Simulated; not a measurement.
# Random alloy of the zinc-blende InAs-InSb line, x = 0.625 (64 atoms): cost and accuracy of settings, part 2 of 3

One fixed geometry of random alloy of the zinc-blende InAs-InSb line, x = 0.625 (64 atoms) is solved on a ladder of settings. A setting counts as converged where the r.m.s. difference of forces stays under 1 % of the r.m.s. force.

Kohn-Sham DFT, PBE, PAW (set soft_2), plane waves.

The cell: 32 In, 12 As and 20 Sb. The host structure and its lattice constant were typed by rule, without a check against the phase diagram. Only the Γ point is sampled in the main run, in a cell whose shortest periodic width is 13 Å. Spin–orbit coupling is left out.

So far. Step 3 (Support functions low): Forces differ from the reference by 0.29 meV/Å r.m.s., 0.074 % of their size, well within a tolerance of 1 %; the energy by -1.6 meV/atom. The two runs also began from different starting densities, which bears on cycles and time. Step 4 (Cutoff 500 eV): Forces differ from the reference by 0.1 meV/Å r.m.s., 0.026 % of their size, well within a tolerance of 1 %; the energy by -1.2 meV/atom.

## (5) K-mesh 2×2×2

Large cells are often run on few k-points; this run checks whether the reference had enough.

input.yaml

```yaml
crystal:
  lattice:
    - [12.93, 0.0, 0.0]
    - [0.0, 12.93, 0.0]
    - [0.0, 0.0, 12.93]
  atoms:
    [... the 64 atom lines of step 2 ...]
kpoints:
  mp_grid: { grid: [2, 2, 2] }
hamiltonian:
  xc: pbe
scf:
  occupations: { method: fermi_dirac, width: 0.025 }
output:
  forces: true
  stress: true
  populations: intrinsic
  dos:
    method: { smearing: { sigma: 0.1 } }
    de: 0.1
    projected: { site_lists: { As: [As], In: [In], Sb: [Sb] } }
  eigenvalues: true
```

The run is started by

```console
dft run input.yaml --threads 4 --pin off --max-ram 8192MiB --backend cpu --events-out ev --progress --plain --runs-dir out
```

Numbers of over 12 decimals in the logs are rounded to 6 here.

The log of the run:

```text
[...]
Crystal: 64 atoms, lattice volume = 2161.701 Å³
Basis set: ecut = 420 eV, 42211 PW (Γ), exchange–correlation on 180×180×180 points (8 copies of the dense FFT grid, shifted against one another)
Bands: 538, of which v1, the nominal top of the filled ones, is band 448 counted from 1 (447 counted from 0)
Symmetry: 1 space group operations
[...]
k-points: 8
[...]
SCF iter   1: F=—  HF=-367102.352897 eV  |F-HF|=—  |Δ(HF+E_count)|=         —  Δρ=1.99e-3  dr2=2.27e-1  ethr=1.77e-3  ⟨swp⟩=9.9  Hψ=29691  notcnv=0  defer=528
[...]
SCF iter   7: F=—  HF=-367102.300005 eV  |F-HF|=—  |Δ(HF+E_count)|=   4.61e-6  Δρ=3.74e-6  dr2=7.82e-7  ethr=6.16e-10  ⟨swp⟩=2.2  Hψ=10401  notcnv=0  defer=640
SCF iter   8: F=-367102.300005 eV  HF=-367102.300005 eV  |F-HF|=6.42e-8  |Δ(HF+E_count)|=   5.73e-7  Δρ=1.27e-6  dr2=5.13e-8  ethr=1.12e-11  ⟨swp⟩=46.5  Hψ=33364  notcnv=0
SCF 1 converged in 8 iterations: F = -367102.300005 eV  dr2 = 5.13e-8
[...]
SCF converged after 8 iterations
Free energy (F): -367102.300005 eV
[...]
Internal energy: -367102.288644 eV  (E = F + TS)
E sigma→0 (E₀):  -367102.294325 eV
Entropy (-TS):   -0.011361 eV (-0.178 meV/atom)
Fermi energy:    6.723909 eV
[...]
Σ components = -367102.300005   (vs F -367102.300005, Δ=0.00e0)
--- Forces (eV/Å), atoms counted from 1 ---
  atom   1  In    -0.80013504     0.66685302     0.53981824
  atom   2  As     0.15759199    -0.08572577     0.22277588
  atom   3  In     0.21052628    -0.32032562    -0.77754391
  atom   4  Sb    -0.03422158    -0.05436149     0.30726923
[...]
atom  64  Sb    -0.01819742    -0.07887625     0.01884912
  max |Σ_I F_I| component: 8.53e-6 eV/Å
--- Stress (GPa, compression-positive) ---
        0.447466       0.044108      -0.066470
        0.044108       0.454868       0.094116
       -0.066470       0.094116       0.451535
  P = ⅓ Tr σ = 0.4513 GPa (4.513 kbar)
--- Band table (eV; the first three rows and the last of 8) ---
[...]
--- intrinsic populations: 64 sites ---
  site symbol       q [e]
     0     In     12.8324
     1     As     15.2485
     2     In     12.9787
[...]
63     Sb     14.9402
  spilling = 0.000000 (of n_electrons = 896.000000)
```

Run time: 18 min. Hardware: 4 threads of Arm Neoverse N1, shared host; peak memory 7.1 GiB.

The program notes that it cut back its work space to fit the memory limit.

Forces differ from the reference by 24 meV/Å r.m.s., 6.3 % of their size, far over a tolerance of 1 %; the energy by -65 meV/atom and the pressure by -0.65 GPa. It took 18 min and 8 cycles; the reference's time can't be set against it, since the two runs asked for unlike analyses. This is the tighter run, so the reference isn't converged in this setting (nor is this run shown to be).

## (6) Functional BLYP

BLYP pairs Becke exchange with LYP correlation, a common choice for molecules and liquids; it tends to underbind solids.

This step: Kohn-Sham DFT, BLYP, PAW (set soft_2), plane waves.

input.yaml, the sections that differ from step 5:

```yaml
kpoints:
  mp_grid: { grid: [1, 1, 1] }
hamiltonian:
  xc: blyp
output:
  forces: true
  stress: true
  populations: true
  dos:
    method: { smearing: { sigma: 0.08 } }
    de: 0.1
    projected: { site_lists: { As: [As], In: [In], Sb: [Sb] } }
  eigenvalues: true
# crystal, scf: as in step 5
```

The log of the run:

```text
[...]
Crystal: 64 atoms, lattice volume = 2161.701 Å³
Basis set: ecut = 420 eV, 42211 PW (Γ), exchange–correlation on 180×180×180 points (8 copies of the dense FFT grid, shifted against one another)
Bands: 538, of which v1, the nominal top of the filled ones, is band 448 counted from 1 (447 counted from 0)
Symmetry: 1 space group operations
[...]
k-points: 1
[...]
SCF iter   1: F=—  HF=-368076.708927 eV  |F-HF|=—  |Δ(HF+E_count)|=         —  Δρ=4.65e-3  dr2=3.22e-1  ethr=1.77e-3  ⟨swp⟩=6.0  Hψ=2079  notcnv=0  defer=45
[...]
SCF iter  10: F=—  HF=-368076.598031 eV  |F-HF|=—  |Δ(HF+E_count)|=   1.56e-7  Δρ=1.44e-6  dr2=2.52e-7  ethr=1.27e-10  ⟨swp⟩=2.0  Hψ=537  notcnv=0  defer=71
SCF iter  11: F=-368076.598031 eV  HF=-368076.598031 eV  |F-HF|=1.37e-8  |Δ(HF+E_count)|=   3.45e-8  Δρ=6.80e-7  dr2=2.10e-8  ethr=1.12e-11  ⟨swp⟩=13.0  Hψ=2946  notcnv=0
SCF 1 converged in 11 iterations: F = -368076.598031 eV  dr2 = 2.10e-8
[...]
SCF converged after 11 iterations
Free energy (F): -368076.598031 eV
[...]
Internal energy: -368076.505403 eV  (E = F + TS)
E sigma→0 (E₀):  -368076.551717 eV
Entropy (-TS):   -0.092628 eV (-1.447 meV/atom)
Fermi energy:    7.154862 eV
[...]
Σ components = -368076.598031   (vs F -368076.598031, Δ=0.00e0)
--- Forces (eV/Å), atoms counted from 1 ---
  atom   1  In    -0.84483146     0.65464327     0.57771630
  atom   2  As     0.15633954    -0.07452933     0.19799574
  atom   3  In     0.22951750    -0.35396782    -0.77528699
  atom   4  Sb    -0.03421084    -0.03521289     0.30624539
[...]
atom  64  Sb    -0.04179345    -0.06056277     0.00233615
  max |Σ_I F_I| component: 3.37e-5 eV/Å
--- Stress (GPa, compression-positive) ---
        3.545020       0.061606      -0.087108
        0.061606       3.558864       0.116902
       -0.087108       0.116902       3.552585
  P = ⅓ Tr σ = 3.5522 GPa (35.522 kbar)
--- Band table (eV) ---
[...]
--- Löwdin populations: 64 sites ---
  site symbol       q [e]
     0     In     12.7918
     1     As     15.2558
     2     In     12.9282
[...]
63     Sb     14.9398
  spilling = 0.001390 (of n_electrons = 896.000000)
```

Wall time 93 s (4 threads); peak memory 3.3 GiB; 6 min of CPU time.

Forces differ from the reference by 7.6 meV/Å r.m.s., 2.0 % of their size; the pressure by +2.4 GPa.

## (7) Functional LDA

LDA has no gradient correction and tends to overbind.

This step: Kohn-Sham DFT, LDA, PAW (set soft_2), plane waves.

input.yaml, as its differences from that of step 6:

```diff
@@ -10,3 +10,3 @@
 hamiltonian:
-  xc: blyp
+  xc: lda
 scf:
@@ -18,3 +18,3 @@
   dos:
-    method: { smearing: { sigma: 0.08 } }
+    method: { smearing: { sigma: 0.1 } }
     de: 0.1
```

The log of the run:

```text
[...]
Crystal: 64 atoms, lattice volume = 2161.701 Å³
Basis set: ecut = 420 eV, 42211 PW (Γ)
Bands: 538, of which v1, the nominal top of the filled ones, is band 448 counted from 1 (447 counted from 0)
Symmetry: 1 space group operations
[...]
k-points: 1
[...]
SCF iter   1: F=—  HF=-358629.201815 eV  |F-HF|=—  |Δ(HF+E_count)|=         —  Δρ=6.63e-3  dr2=5.69e-1  ethr=1.77e-3  ⟨swp⟩=6.0  Hψ=2197  notcnv=0  defer=43
[...]
SCF iter  10: F=—  HF=-358629.011460 eV  |F-HF|=—  |Δ(HF+E_count)|=   2.43e-7  Δρ=2.01e-6  dr2=4.20e-7  ethr=1.76e-10  ⟨swp⟩=2.0  Hψ=900  notcnv=0  defer=79
SCF iter  11: F=-358629.011460 eV  HF=-358629.011460 eV  |F-HF|=3.03e-8  |Δ(HF+E_count)|=   7.95e-8  Δρ=8.62e-7  dr2=3.87e-8  ethr=1.12e-11  ⟨swp⟩=12.0  Hψ=2945  notcnv=0
SCF 1 converged in 11 iterations: F = -358629.011460 eV  dr2 = 3.87e-8
[...]
SCF converged after 11 iterations
Free energy (F): -358629.011460 eV
[...]
Internal energy: -358628.918871 eV  (E = F + TS)
E sigma→0 (E₀):  -358628.965165 eV
Entropy (-TS):   -0.092589 eV (-1.447 meV/atom)
Fermi energy:    6.441247 eV
[...]
Σ components = -358629.011460   (vs F -358629.011460, Δ=0.00e0)
--- Forces (eV/Å), atoms counted from 1 ---
  atom   1  In    -0.75223587     0.59680225     0.53068998
  atom   2  As     0.13574944    -0.06371887     0.17930174
  atom   3  In     0.20422488    -0.31944705    -0.69532220
  atom   4  Sb    -0.01953210    -0.03336256     0.28690311
[...]
atom  64  Sb    -0.03433274    -0.05803159    -0.00621788
  max |Σ_I F_I| component: 2.10e-5 eV/Å
--- Stress (GPa, compression-positive) ---
       -2.442844       0.048954      -0.070602
        0.048954      -2.430342       0.096896
       -0.070602       0.096896      -2.435748
  P = ⅓ Tr σ = -2.4363 GPa (-24.363 kbar)
--- Band table (eV) ---
[...]
--- Löwdin populations: 64 sites ---
  site symbol       q [e]
     0     In     12.8277
     1     As     15.2184
     2     In     12.9607
[...]
63     Sb     14.9139
  spilling = 0.001277 (of n_electrons = 896.000000)
```

Wall time 95 s (4 threads); peak memory 3.1 GiB; 6.2 min of CPU time.

Forces differ from the reference by 34 meV/Å r.m.s., 8.8 % of their size; the pressure by -3.5 GPa.

## (8) Cutoff 600 eV

A higher cutoff tests whether the basis of the reference is converged. It goes from 420 to 600 eV.

This step: Kohn-Sham DFT, PBE, PAW (set soft_2), plane waves.

input.yaml, the sections that differ from step 7:

```yaml
hamiltonian:
  xc: pbe
output:
  forces: true
  stress: true
  populations: intrinsic
  dos:
    method: { smearing: { sigma: 0.15 } }
    de: 0.1
    projected: { site_lists: { As: [As], In: [In], Sb: [Sb] } }
  eigenvalues: true
basis:
  ecutwfc: "600 eV"
# crystal, kpoints, scf: as in step 7
```

The log of the run:

```text
[...]
Crystal: 64 atoms, lattice volume = 2161.701 Å³
Basis set: ecut = 600 eV, 72359 PW (Γ), exchange–correlation on 216×216×216 points (8 copies of the dense FFT grid, shifted against one another)
Bands: 538, of which v1, the nominal top of the filled ones, is band 448 counted from 1 (447 counted from 0)
Symmetry: 1 space group operations
[...]
k-points: 1
[...]
SCF iter   1: F=—  HF=-367098.306966 eV  |F-HF|=—  |Δ(HF+E_count)|=         —  Δρ=1.25e-3  dr2=8.01e-2  ethr=1.77e-3  ⟨swp⟩=7.0  Hψ=2122  notcnv=0
[...]
SCF iter  10: F=—  HF=-367098.232738 eV  |F-HF|=—  |Δ(HF+E_count)|=   7.78e-8  Δρ=1.17e-6  dr2=1.38e-7  ethr=5.53e-11  ⟨swp⟩=2.0  Hψ=869  notcnv=0  defer=79
SCF iter  11: F=-367098.232738 eV  HF=-367098.232738 eV  |F-HF|=2.00e-8  |Δ(HF+E_count)|=   2.13e-8  Δρ=6.44e-7  dr2=2.34e-8  ethr=1.12e-11  ⟨swp⟩=12.0  Hψ=2757  notcnv=0
SCF 1 converged in 11 iterations: F = -367098.232738 eV  dr2 = 2.34e-8
[...]
SCF converged after 11 iterations
Free energy (F): -367098.232738 eV
[...]
Internal energy: -367098.140197 eV  (E = F + TS)
E sigma→0 (E₀):  -367098.186468 eV
Entropy (-TS):   -0.092542 eV (-1.446 meV/atom)
Fermi energy:    6.756064 eV
[...]
Σ components = -367098.232738   (vs F -367098.232738, Δ=0.00e0)
--- Forces (eV/Å), atoms counted from 1 ---
  atom   1  In    -0.82780177     0.64647461     0.57443708
  atom   2  As     0.15414161    -0.06950307     0.19146606
  atom   3  In     0.23300971    -0.35365192    -0.75867153
  atom   4  Sb    -0.03070265    -0.03598082     0.30325097
[...]
atom  64  Sb    -0.03881751    -0.05425740     0.00115759
  max |Σ_I F_I| component: 9.96e-5 eV/Å
--- Stress (GPa, compression-positive) ---
        1.091022       0.059930      -0.084133
        0.059930       1.104938       0.113947
       -0.084133       0.113947       1.098654
  P = ⅓ Tr σ = 1.0982 GPa (10.982 kbar)
--- Band table (eV) ---
[...]
--- intrinsic populations: 64 sites ---
  site symbol       q [e]
     0     In     12.8195
     1     As     15.2577
     2     In     12.9617
[...]
63     Sb     14.9488
  spilling = 0.000000 (of n_electrons = 896.000000)
```

Run time: 2.5 min. Hardware: 4 threads; peak memory 5.2 GiB.

Forces differ from the reference by 0.11 meV/Å r.m.s., 0.027 % of their size, well within a tolerance of 1 %; the energy by -1.3 meV/atom.

## (9) Another setting: total_charge = -1

Changed here: total_charge = -1.

input.yaml, the sections that differ from step 8:

```yaml
output:
  forces: true
  stress: true
  populations: true
  dos:
    method: { smearing: { sigma: 0.08 } }
    de: 0.1
    projected: { site_lists: { As: [As], In: [In], Sb: [Sb] } }
  eigenvalues: true
total_charge: -1
# crystal, kpoints, hamiltonian, scf: as in step 8
# basis: removed
```

The log of the run:

```text
[...]
Crystal: 64 atoms, lattice volume = 2161.701 Å³
Basis set: ecut = 420 eV, 42211 PW (Γ), exchange–correlation on 180×180×180 points (8 copies of the dense FFT grid, shifted against one another)
Bands: 539, of which v1, the nominal top of the filled ones, is band 449 counted from 1 (448 counted from 0)
Symmetry: 1 space group operations
[...]
k-points: 1
[...]
SCF iter   1: F=—  HF=-367091.498207 eV  |F-HF|=—  |Δ(HF+E_count)|=         —  Δρ=2.76e-3  dr2=2.18e-1  ethr=1.77e-3  ⟨swp⟩=6.0  Hψ=2063  notcnv=0  defer=47
[...]
SCF iter   8: F=—  HF=-367091.375016 eV  |F-HF|=—  |Δ(HF+E_count)|=   6.40e-9  Δρ=2.95e-6  dr2=4.50e-7  ethr=3.95e-10  ⟨swp⟩=2.0  Hψ=908  notcnv=0  defer=80
SCF iter   9: F=-367091.375016 eV  HF=-367091.375016 eV  |F-HF|=5.26e-8  |Δ(HF+E_count)|=   8.87e-8  Δρ=9.09e-7  dr2=5.99e-8  ethr=1.11e-11  ⟨swp⟩=12.0  Hψ=2562  notcnv=0
SCF 1 converged in 9 iterations: F = -367091.375016 eV  dr2 = 5.99e-8
[...]
SCF converged after 9 iterations
Free energy (F): -367091.375016 eV
[...]
Internal energy: -367091.309715 eV  (E = F + TS)
E sigma→0 (E₀):  -367091.342366 eV
Entropy (-TS):   -0.065301 eV (-1.020 meV/atom)
Fermi energy:    6.789843 eV
[...]
Σ components = -367091.375016   (vs F -367091.375016, Δ=0.00e0)
--- Forces (eV/Å), atoms counted from 1 ---
  atom   1  In    -0.83709198     0.65876308     0.56855406
  atom   2  As     0.16294473    -0.08035257     0.19918512
  atom   3  In     0.22259745    -0.34633541    -0.76950779
  atom   4  Sb    -0.02100250    -0.03676960     0.31108334
[...]
atom  64  Sb    -0.03603355    -0.06062135     0.00271609
  max |Σ_I F_I| component: 7.58e-6 eV/Å
--- Stress (GPa, compression-positive) ---
        1.090871       0.054816      -0.078364
        0.054816       1.101979       0.107692
       -0.078364       0.107692       1.095756
  P = ⅓ Tr σ = 1.0962 GPa (10.962 kbar)
--- Band table (eV) ---
[...]
--- Löwdin populations: 64 sites ---
  site symbol       q [e]
     0     In     12.8054
     1     As     15.2721
     2     In     12.9438
[...]
63     Sb     14.9578
  spilling = 0.001340 (of n_electrons = 897.000000)
```

It took 85 s on 4 threads; peak memory 3.3 GiB; 5.5 min of CPU time.

Forces differ from the reference by 5.5 meV/Å r.m.s., 1.4 % of their size.

## (10) What each setting buys

Each row is set against the plane-wave reference (Kohn-Sham DFT, PBE, PAW (set soft_2), plane waves; r.m.s. force component 0.386 eV/Å). Energies are set beside the reference only for runs with its functional, potentials and electron count. The program adds a Pulay correction for the finite basis to its stress, so pressure follows the cutoff otherwise than in a code without one. Times are for 4 threads of Arm Neoverse N1, shared host. The reference's time includes Bader charges, ELF and grids, which some other runs skip.

```csv
run,"Δ force, r.m.s. (meV/Å)",share of r.m.s. force (%),Δ energy (meV/atom),Δ pressure (GPa),cycles,time,host memory (GiB)
reference,-,-,-,-,11,5.7 min,3.3
support functions low,0.288,0.0745,-1.60,0.0023,12,5.1 min,3.9
cutoff 500 eV,0.1,0.0259,-1.19,-0.0047,11,1.9 min,4.1
k-mesh 2×2×2,24.5,6.34,-64.9,-0.652,8,18 min,7.1
functional BLYP,7.57,1.96,-,2.45,11,93 s,3.3
functional LDA,33.9,8.78,-,-3.54,11,95 s,3.1
cutoff 600 eV,0.106,0.0274,-1.34,-0.0052,11,2.5 min,5.2
total_charge = -1,5.54,1.44,-,-,9,85 s,3.3
```

## (11) The reference in detail

With the settings judged, the reference run is read for its physics.

Length of the force by element:

```csv
element,coordination,atoms,mean length of the force (eV/Å),spread,least,most
As,all,12,0.190,0.0659,0.114,0.297
In,all,32,0.826,0.337,0.0792,1.23
Sb,all,20,0.326,0.159,0.0667,0.760
```

Intrinsic-atomic-orbital charges by element:

```csv
element,coordination,atoms,mean charge (e),spread,least,most
As,all,12,-0.258,0.0014,-0.261,-0.255
In,all,32,0.0621,0.0756,-0.0563,0.241
Sb,all,20,0.0553,0.0036,0.0484,0.0622
```

Charge against the make-up of the first shell:

```csv
Sb neighbours of In,atoms,mean charge (e)
0,1,0.241
1,4,0.18
2,10,0.098
3,12,0.026
4,5,-0.053
```

Bader charges by element:

```csv
element,coordination,atoms,mean Bader charge (e),spread,least,most
As,all,12,-0.733,0.0052,-0.740,-0.721
In,all,32,0.557,0.0631,0.457,0.702
Sb,all,20,-0.452,0.0038,-0.459,-0.444
```

Density of states as counts of states in windows of 1 eV (from the Fermi level), total and the larger projections:

```csv
from (eV),to (eV),total,In p,Sb p,As p,In s,Sb s,As s
-14,-11,0.0,0.0,0.0,0.0,0.0,0.0,0.0
-11,-10,16.0,2.3,0.2,0.1,2.7,2.1,8.4
-10,-9,36.3,7.1,0.5,0.2,4.2,15.1,8.3
-9,-8,11.6,3.0,0.0,0.0,0.2,7.5,0.5
-8,-6,0.0,0.0,0.0,0.0,0.0,0.0,0.0
-6,-5,26.5,1.3,8.3,2.9,13.5,0.2,0.1
-5,-4,23.5,1.7,5.9,3.5,10.1,1.5,0.6
-4,-3,12.0,0.3,3.1,1.6,4.8,1.5,0.6
-3,-2,59.4,22.2,22.2,13.3,0.9,0.2,0.1
-2,-1,36.9,10.3,15.1,11.1,0.0,0.0,0.0
-1,0,34.2,7.4,13.7,10.8,1.2,0.4,0.3
0,1,9.5,2.5,1.5,0.9,2.8,1.0,0.6
1,2,35.6,12.0,6.5,3.9,8.3,1.4,1.3
2,3,24.4,8.9,3.8,2.4,4.3,2.8,0.6
3,4,33.4,13.9,6.2,5.2,4.5,0.1,0.1
```

The curve was stored every 0.100 eV, coarse against its broadening of 0.08 eV, so these counts are rough.

Between -26 and -14 eV lie 320 more states.

The stored curve holds about 576 of the 896 electrons; the rest, give or take the few that broadening carries across the Fermi level, lie in deeper levels below its range.

The levels nearest the highest filled one (over half full), pooled over k-points and spins:

```csv
level less the highest filled one (eV),occupation
-0.881,2
-0.866,2
-0.586,2
-0.0232,1.49
-0.0204,1.44
0,1.07
0.439,0
0.494,0
0.513,0
0.604,0
1.42,0
1.46,0
```

Electrostatic potential energy in the ac plane at fractional y = 0.122, with atoms of As and Sb within 0.2 Å of it. With pseudopotentials it is smooth inside the atoms' cores, unlike the true potential.

Ten even steps from '0' (-20 eV) to '9' (11 eV), each cell a mean:
```
999999999998877889999999999999888999
999999999985211368999999999996444589
999999999971000038999999999974799459
999999999972000048999999999984587469
999999999986422579999999999997545689
999999999999888899999999999999999999
998777889999999999998777889999999999
984100368999999999985100268999999999
961000048999999999972000037999999999
962000058999999999973000048999999999
986423589999999999987433579999999999
999888999999999999999888999999999999
999999999998777899999999999998877889
999999999985201378999999999985201368
999999999961000048999999999961000038
999999999962000058999999999972000048
999999999986322589999999999986422579
999999999999888999999999999999888999
999888999999999999999888899999999999
997444589999999999996444479999999999
974799469999999999983799559999999999
984688369999999999984587469999999999
997544689999999999998655789999999999
999999999999999999999999999999999999
```
Columns run along a (12.9 Å; values clipped at the 3rd and 97th percentile), rows up along c (12.9 Å). Atoms in or near the plane, at fractional coordinates: As at (0.12, 0.12), Sb at (0.37, 0.37), Sb at (0.12, 0.63), Sb at (0.38, 0.87), As at (0.63, 0.13), Sb at (0.88, 0.37), Sb at (0.63, 0.63), As at (0.87, 0.87).

(Continued in part 3 of 3.)

[Logs are printed without paths, hosts, clocks, repeated set-up lines and the standing remarks that a program may print on its own settings, such as how far it seeks lower states.]

[Hosts, paths, dates, database ids (printed as entryN), source tags and the programs' standing remarks are cut or masked in the printed files.]
